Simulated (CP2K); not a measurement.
# Core excitations of carboxyacetonitrile

Where do the core excitations of carboxyacetonitrile lie (C K edge), and which settings decide that?

Method: linear-response TDDFT with core-valence separation, all-electron GAPW, in CP2K 2026.2.

## (1) The starting structure

Bond lengths: N1–C2 1.161 Å, C2–C3 1.462 Å, C3–C4 1.499 Å, C4–O5 1.218 Å, C4–O6 1.352 Å, C3–H7 1.095 Å, C3–H8 1.095 Å, O6–H9 0.982 Å. Angles: N1–C2–C3 177.2°, C2–C3–C4 111.7°, C2–C3–H7 109.8°, C2–C3–H8 109.8°, C4–C3–H7 108.4°, C4–C3–H8 108.4°, H7–C3–H8 108.9°, C3–C4–O5 128.5°, C3–C4–O6 111.7°, O5–C4–O6 119.8°, C4–O6–H9 104.3°.

## (2) Relaxing the start structure

The start structure is a rough guess, built from the bonding pattern.

Contents of run.inp:

```
&GLOBAL
  PROJECT mol
  RUN_TYPE GEO_OPT
  PRINT_LEVEL LOW
  PREFERRED_DIAG_LIBRARY SCALAPACK
&END GLOBAL
&MOTION
  &GEO_OPT
    OPTIMIZER BFGS
    MAX_ITER 60
    MAX_FORCE 6.0E-4
    MAX_DR 6.0E-3
    RMS_DR 3.0E-3
  &END GEO_OPT
&END MOTION
&FORCE_EVAL
  &DFT
    BASIS_SET_FILE_NAME BASIS_MOLOPT_UZH
    POTENTIAL_FILE_NAME POTENTIAL_UZH
    CHARGE 0
    &MGRID
      CUTOFF 320
      REL_CUTOFF 40
    &END MGRID
    &SCF
      EPS_SCF 1.0E-6
      MAX_SCF 60
    &END SCF
    &XC
      &XC_FUNCTIONAL PBE
      &END XC_FUNCTIONAL
    &END XC
  &END DFT
  &SUBSYS
    &CELL
      ABC 12 12 12
      PERIODIC XYZ
    &END CELL
    &TOPOLOGY
      &CENTER_COORDINATES
      &END CENTER_COORDINATES
    &END TOPOLOGY
    &COORD
      N    -2.288800    1.271000    1.160100
      C    -1.536000    0.666800    0.515100
      C    -0.641300   -0.112900   -0.338800
      C     0.777000   -0.051600    0.143900
      O     1.224600    0.541900    1.108800
      O     1.605800   -0.772100   -0.644700
      H    -0.958000   -1.161000   -0.347200
      H    -0.674700    0.275400   -1.362000
      H     2.491300   -0.657500   -0.235200
    &END COORD
    &KIND N
      BASIS_SET TZV2P-MOLOPT-PBE-GTH-q5
      POTENTIAL GTH-PBE-q5
    &END KIND
    &KIND C
      BASIS_SET TZV2P-MOLOPT-PBE-GTH-q4
      POTENTIAL GTH-PBE-q4
    &END KIND
    &KIND O
      BASIS_SET TZV2P-MOLOPT-PBE-GTH-q6
      POTENTIAL GTH-PBE-q6
    &END KIND
    &KIND H
      BASIS_SET TZV2P-MOLOPT-PBE-GTH-q1
      POTENTIAL GTH-PBE-q1
    &END KIND
  &END SUBSYS
&END FORCE_EVAL
```

Launch:

```console
OMP_NUM_THREADS=2 cp2k.psmp -i run.inp -o run.out
```

Numbers of over 12 decimals in the logs are rounded to 6 here.

Output:

```text
 [... set-up and first SCF ...]
    18 DIIS/Diag.  0.12E-05    1.0     0.00000068       -60.8254532979 -7.00E-12
  *** SCF run converged in    18 steps ***
  Electronic density on regular grids:        -31.9999999849        0.0000000151
  Core density on regular grids:               31.9999999984       -0.0000000016
  Total charge density on r-space grids:        0.0000000135
  Total charge density g-space grids:           0.0000000135
  Overlap energy of the core charge distribution:               7.25488e-06
[...]
Total charge density on r-space grids:        0.0000000575
  Total charge density g-space grids:           0.0000000575
  Overlap energy of the core charge distribution:               7.0921e-06
  Self energy of the core charge distribution:               -152.144906
  Core Hamiltonian energy:                                     44.773066
  Hartree energy:                                              62.252173
  Exchange-correlation energy:                                -15.708075
  Total energy:                                               -60.827735
 ENERGY| Total FORCE_EVAL ( QS ) energy [hartree]            -60.827735
```

Wall time 2.7 min (2 threads of Arm Neoverse V2, shared host); peak memory 1 GiB; 4.5 min of CPU time.

The optimisation converged. Bond lengths (Å): N1–C2 1.162, C2–C3 1.454, C3–C4 1.525, C4–O5 1.210, C4–O6 1.362, C–H 1.101, O–H 0.980.

## (3) C K edge, PBEh(45%), aug-cc-pVDZ

One atom of each bonding pattern is excited: C2 (bonded to C and N), C3 (bonded to 2 C and 2 H) and C4 (bonded to C and 2 O).

Contents of run.inp:

```
&GLOBAL
  PROJECT mol
  RUN_TYPE ENERGY
  PRINT_LEVEL LOW
  PREFERRED_DIAG_LIBRARY SCALAPACK
&END GLOBAL
&FORCE_EVAL
  &DFT
    BASIS_SET_FILE_NAME EMSL_BASIS_SETS
    POTENTIAL_FILE_NAME POTENTIAL
    AUTO_BASIS RI_XAS MEDIUM
    CHARGE 0
    &MGRID
      CUTOFF 300
      REL_CUTOFF 50
      NGRIDS 5
    &END MGRID
    &QS
      METHOD GAPW
    &END QS
    &POISSON
      PERIODIC NONE
      PSOLVER WAVELET
    &END POISSON
    &SCF
      SCF_GUESS ATOMIC
      EPS_SCF 1.0E-07
      MAX_SCF 60
    &END SCF
    &XC
      &XC_FUNCTIONAL
        &HYB_GGA_XC_PBEH
          _BETA 0.45
        &END HYB_GGA_XC_PBEH
      &END XC_FUNCTIONAL
      &HF
        FRACTION 0.45
        &MEMORY
          MAX_MEMORY 4800
        &END MEMORY
      &END HF
    &END XC
    &XAS_TDP
      &DONOR_STATES
        DEFINE_EXCITED BY_INDEX
        ATOM_LIST 2 3 4
        STATE_TYPES 1s 1s 1s
        N_SEARCH 6
        LOCALIZE
      &END DONOR_STATES
      TAMM_DANCOFF T
      N_EXCITED 30
      GRID C 150 200
      &KERNEL
        RI_REGION 3
        &XC_FUNCTIONAL
          &HYB_GGA_XC_PBEH
            _BETA 0.45
          &END HYB_GGA_XC_PBEH
        &END XC_FUNCTIONAL
        &EXACT_EXCHANGE
          FRACTION 0.45
        &END EXACT_EXCHANGE
      &END KERNEL
    &END XAS_TDP
    &LOCALIZE
    &END LOCALIZE
  &END DFT
  &SUBSYS
    &CELL
      ABC 13 13 13
      PERIODIC NONE
    &END CELL
    &TOPOLOGY
      &CENTER_COORDINATES
      &END CENTER_COORDINATES
    &END TOPOLOGY
    &COORD
      N    -2.276177    1.271187    1.204081
      C    -1.546331    0.667496    0.530764
      C    -0.643595   -0.094811   -0.317355
      C     0.803280   -0.039231    0.160678
      O     1.224820    0.561731    1.123183
      O     1.584895   -0.782987   -0.670203
      H    -0.958289   -1.148727   -0.358258
      H    -0.686204    0.276028   -1.352838
      H     2.497601   -0.710686   -0.320051
    &END COORD
    &KIND N
      BASIS_SET aug-cc-pVDZ
      POTENTIAL ALL
    &END KIND
    &KIND C
      BASIS_SET aug-cc-pVDZ
      POTENTIAL ALL
    &END KIND
    &KIND O
      BASIS_SET aug-cc-pVDZ
      POTENTIAL ALL
    &END KIND
    &KIND H
      BASIS_SET aug-cc-pVDZ
      POTENTIAL ALL
    &END KIND
  &END SUBSYS
&END FORCE_EVAL
```

Output:

```text
[banner, memory and clock lines left out]
 [... set-up lines ...]
 [... banner ...]
 TOTAL NUMBERS AND MAXIMUM NUMBERS
  Total number of            - Atomic kinds:                                   4
                             - Atoms:                                          9
                             - Shell sets:                                    63
                             - Shells:                                        69
                             - Primitive Cartesian functions:                123
                             - Cartesian basis functions:                    177
                             - Spherical basis functions:                    165
  Maximum angular momentum of the orbital basis functions:                     2
 SCF PARAMETERS         Density guess:                                    ATOMIC
                        max_scf:                                              60
                        max_scf_history:                                       0
                        max_diis:                                              4
                        eps_scf:                                        1.00E-07
                        eps_scf_history:                                0.00E+00
                        eps_diis:                                       1.00E-01
                        eps_eigval:                                     1.00E-05
                        level_shift [a.u.]:                             0.000000
                        Mixing method:                           DIRECT_P_MIXING
                        No outer SCF
 Extrapolation method: initial_guess
 Number of electrons:                                                         44
 Number of occupied orbitals:                                                 22
 Number of molecular orbitals:                                                22
 Number of orbital functions:                                                165
 Number of independent orbital functions:                                    165
 SCF WAVEFUNCTION OPTIMIZATION
  Step     Update method      Time    Convergence         Total energy    Change
     1 P_Mix/Diag. 0.40E+00   10.8     0.73473046      -322.3144137154 -3.22E+02
     2 P_Mix/Diag. 0.40E+00    2.8     0.54376731      -321.6082475002  7.06E-01
     3 P_Mix/Diag. 0.40E+00    2.5     0.28506999      -321.3008007289  3.07E-01
     4 P_Mix/Diag. 0.40E+00    2.5     0.18391708      -321.1601610625  1.41E-01
     5 P_Mix/Diag. 0.40E+00    2.5     0.11061935      -321.0920723600  6.81E-02
     6 P_Mix/Diag. 0.40E+00    2.5     0.06806213      -321.0572889143  3.48E-02
     7 DIIS/Diag.  0.29E-02    2.4     0.06429735      -321.0386896493  1.86E-02
     8 DIIS/Diag.  0.80E-03    2.4     0.00087973      -321.0142493688  2.44E-02
     9 DIIS/Diag.  0.49E-03    2.4     0.00085514      -321.0142511674 -1.80E-06
    10 DIIS/Diag.  0.39E-03    2.4     0.00034256      -321.0142519318 -7.64E-07
    11 DIIS/Diag.  0.19E-03    2.4     0.00007625      -321.0142521126 -1.81E-07
    12 DIIS/Diag.  0.31E-04    2.4     0.00002415      -321.0142521504 -3.78E-08
    13 DIIS/Diag.  0.15E-04    2.5     0.00000673      -321.0142521521 -1.70E-09
    14 DIIS/Diag.  0.11E-04    2.4     0.00000472      -321.0142521522 -4.74E-11
    15 DIIS/Diag.  0.30E-05    2.4     0.00000166      -321.0142521523 -8.48E-11
    16 DIIS/Diag.  0.16E-05    2.4     0.00000096      -321.0142521523 -1.65E-12
    17 DIIS/Diag.  0.95E-06    2.5     0.00000050      -321.0142521523 -1.48E-12
    18 DIIS/Diag.  0.34E-06    2.5     0.00000019      -321.0142521523 -1.19E-12
    19 DIIS/Diag.  0.84E-07    2.4     0.00000005      -321.0142521523  2.84E-13
  *** SCF run converged in    19 steps ***
  Electronic density on regular grids:        -32.8621481898       11.1378518102
  Core density on regular grids:               44.0000000000       -0.0000000000
  Hard and soft densities (Lebedev):         -197.4377644141     -186.2999119604
  Total Rho_soft + Rho1_hard - Rho1_soft      -44.0000006435
  Total charge density (r-space):              -0.0000006435
  Total Rho_soft + Rho0_soft (g-space):        -0.0000007172
  Overlap energy of the core charge distribution:               2.76754e-05
  Self energy of the core charge distribution:               -285.189479
  Core Hamiltonian energy:                                    -41.244632
  Hartree energy:                                              96.241787
  Exchange-correlation energy:                                 -9.595347
  Hartree-Fock Exchange energy:                               -17.807621
  GAPW| Exc from hard and soft atomic rho1:                   -13.620243
  GAPW| local Eh = 1 center integrals:                        -49.798744
  Total energy:                                              -321.014252
  !===========================================================================!
  !                              XAS TDP                                      !
  !    Starting TDDFPT driven X-rays absorption spectroscopy calculations     !
  !===========================================================================!
  # Create and initialize the XAS_TDP environment
 LOCALIZE| The spread relative to a set of orbitals is computed
 LOCALIZE| Orbitals to be localized: Those with index between          1 and        6
 LOCALIZE| Spread defined by the Berry phase operator
 LOCALIZE| Optimal unitary transformation generated by Jacobi algorithm
  XAS_TDP| Reference calculation: Restricted Closed-Shell Kohn-Sham
  XAS_TDP| Tamm-Dancoff Approximation (TDA): On
  XAS_TDP| Transition Dipole Representation: VELOCITY
  XAS_TDP| EPS_PGF_XAS: 1.0E-05 (= EPS_PGF_ORB)
  XAS_TDP| EPS_FILTER: 1.0E-10
  XAS_TDP| Radial Grid(s) Info: Kind,  na,  nr
                                   C, 150, 200
  XAS_TDP| RI Region's Radius:  3.00 Ang
  XAS_TDP| XC Kernel Functional(s) used for the kernel:
 [... set-up lines ...]
  XAS_TDP| Exact Exchange Kernel: Yes
  EXACT_EXCHANGE| Scale: 0.450
  EXACT_EXCHANGE| Potential : Coulomb
  EXACT_EXCHANGE| EPS_SCREENING: 1.0E-08
  XAS_TDP| Overlap matrix occupation:  1.00
  # Localizing core orbitals for better identification
    Spread Functional     sum_in -w_i ln(|z_in|^2)    sum_in w_i(1-|z_in|^2)
                          sum_in w_i(1-|z_in|^2)/n
    Initial Spread (Berry) :                 0.4743503790        0.4739140007
                                             0.0789856668
    Localization by iterative Jacobi rotation
    Localization  for spin   1 converged in      2 iterations
    Spread Functional     sum_in -w_i ln(|z_in|^2)    sum_in w_i(1-|z_in|^2)
                          sum_in w_i(1-|z_in|^2)/n
    Total Spread (Berry) :                   0.4731398604        0.4727060860
                                             0.0787843477
  # Diagonalize localized MOs wrt the KS matrix in the subspace of each excited
    atom for better donor state identification.
  # Assign the relevant subset of the    6  lowest energy MOs to excited atoms
                    Associated    Associated        Distance to   MO spread (Ang^2)
  Spin  MO index    atom index     atom kind    MO center (Ang)   -w_i ln(|z_ij|^2)
     1         4             4             C          9.845E-05           2.754E-02
     1         5             3             C          5.581E-05           2.757E-02
     1         6             2             C          1.931E-05           2.759E-02
  # Integrating the xc kernel on the atomic grids ...
      Excited atom, natoms in RI_REGION:
                 2                    7
                 3                    8
                 4                    8
  # Computing the RI 3-center Coulomb integrals ...
  # Computing the RI 3-center Exchange integrals for batch    1(/   2) of 2 atoms of kind: C
  # Start of calculations for donor state of type 1s for atom   3 of kind C
    The following localized MO(s) have been associated with the donor state(s)
    based on the overlap with the components of a minimal STO basis:
                                             Spin   MO index     overlap(sum)
                                                1          5          0.99024
    The next best overlap for spin 1 is 0.00000 for MO with index    1
    Mulliken population analysis retricted to the associated MO(s) yields:
                                                  Spin  MO index     charge
                                                     1         5      0.990
    Calculations done:
    First singlet XAS excitation energy (eV):                284.595648
  # Start of calculations for donor state of type 1s for atom   4 of kind C
    The following localized MO(s) have been associated with the donor state(s)
    based on the overlap with the components of a minimal STO basis:
                                             Spin   MO index     overlap(sum)
                                                1          4          0.99723
    The next best overlap for spin 1 is 0.00000 for MO with index    1
    Mulliken population analysis retricted to the associated MO(s) yields:
                                                  Spin  MO index     charge
                                                     1         4      0.998
    Calculations done:
    First singlet XAS excitation energy (eV):                283.720874
  # Computing the RI 3-center Exchange integrals for batch    2(/   2) of 1 atoms of kind: C
  # Start of calculations for donor state of type 1s for atom   2 of kind C
    The following localized MO(s) have been associated with the donor state(s)
    based on the overlap with the components of a minimal STO basis:
                                             Spin   MO index     overlap(sum)
                                                1          6          0.99648
    The next best overlap for spin 1 is 0.00000 for MO with index    1
    Mulliken population analysis retricted to the associated MO(s) yields:
                                                  Spin  MO index     charge
                                                     1         6      0.997
    Calculations done:
    First singlet XAS excitation energy (eV):                282.522763
  !===========================================================================!
  !     End of TDDFPT driven X-rays absorption spectroscopy calculations      !
  !===========================================================================!
 ENERGY| Total FORCE_EVAL ( QS ) energy [hartree]           -321.014252
```

Wall time 69 s (2 threads); peak memory 1.7 GiB.

165 basis functions. The leading line of an atom is its first one with 35 % of the strongest within 2.5 eV of its lowest line over the strength cut. The first lines with a strength over 0.0015, states within 0.01 eV together:

```tsv
atom	energy (eV)	states	strength, one atom
C2 (bonded to C and N)	282.52	1	0.0535
	282.61	1	0.0555
	287.21	1	0.0048
	287.56	1	0.0084
	288.06	1	0.0044
	288.77	1	0.0023
	289.06	1	0.0019
C3 (bonded to 2 C and 2 H)	284.60	1	0.0029
	285.27	1	0.0116
	285.78	1	0.0100
	285.82	1	0.0022
	286.86	1	0.0064
	286.94	1	0.0136
	287.33	1	0.0411
C4 (bonded to C and 2 O)	283.72	1	0.0774
	288.38	1	0.0017
	288.78	1	0.0139
	289.40	1	0.0065
	290.58	1	0.0231
	291.06	1	0.0090
	291.19	1	0.0017
```

On this uncorrected scale the thresholds (GW2X ionisation energy less its shift, from the run below) lie at C2 287.6, C3 288.3 and C4 290.9 eV; lines above them are discretised continuum.

Broadened with Gaussians of full width 0.5 eV, alike atoms added (oscillator strength per eV; rows of zeros left out):

```tsv
E (eV)	sum	C2	C3	C4
282.00	0.007	0.007	0.000	0.000
282.25	0.070	0.070	0.000	0.000
282.50	0.191	0.191	0.000	0.000
282.75	0.140	0.140	0.000	0.000
283.00	0.028	0.027	0.000	0.000
283.25	0.014	0.001	0.000	0.013
283.50	0.085	0.000	0.000	0.085
283.75	0.143	0.000	0.000	0.143
284.00	0.062	0.000	0.000	0.062
284.25	0.008	0.000	0.001	0.007
284.50	0.005	0.000	0.005	0.000
284.75	0.005	0.000	0.005	0.000
285.00	0.012	0.001	0.011	0.000
285.25	0.024	0.002	0.023	0.000
285.50	0.022	0.001	0.021	0.000
285.75	0.024	0.000	0.024	0.000
286.00	0.014	0.000	0.014	0.000
286.25	0.003	0.001	0.003	0.000
286.50	0.007	0.001	0.006	0.000
286.75	0.031	0.002	0.029	0.000
287.00	0.064	0.007	0.057	0.000
287.25	0.098	0.014	0.084	0.000
287.50	0.078	0.019	0.059	0.000
287.75	0.027	0.014	0.013	0.000
288.00	0.016	0.011	0.004	0.001
288.25	0.025	0.009	0.012	0.004
288.50	0.042	0.005	0.023	0.014
288.75	0.058	0.006	0.025	0.026
289.00	0.060	0.006	0.037	0.017
289.25	0.074	0.004	0.058	0.012
289.50	0.069	0.003	0.055	0.012
289.75	0.034	0.001	0.028	0.004
290.00	0.012	0.001	0.008	0.003
290.25	0.022	0.003	0.003	0.016
290.50	0.059	0.007	0.009	0.042
290.75	0.067	0.009	0.019	0.038
291.00	0.046	0.008	0.013	0.025
291.25	0.040	0.011	0.012	0.016
291.50	0.038	0.011	0.021	0.006
291.75	0.025	0.007	0.013	0.005
292.00	0.030	0.007	0.005	0.019
292.25	0.041	0.004	0.006	0.031
292.50	0.028	0.003	0.006	0.019
292.75	0.024	0.004	0.009	0.011
```

(Continued in part 2 of 3.)

[Banner, clock and machine lines of the logs are left out without a mark of their own.]

[Logs are printed without paths, hosts, clocks, repeated set-up lines and the standing remarks that a program may print on its own settings, such as how far it seeks lower states.]

[Hosts, paths, dates, database ids (printed as entryN), source tags and the programs' standing remarks are cut or masked in the printed files.]
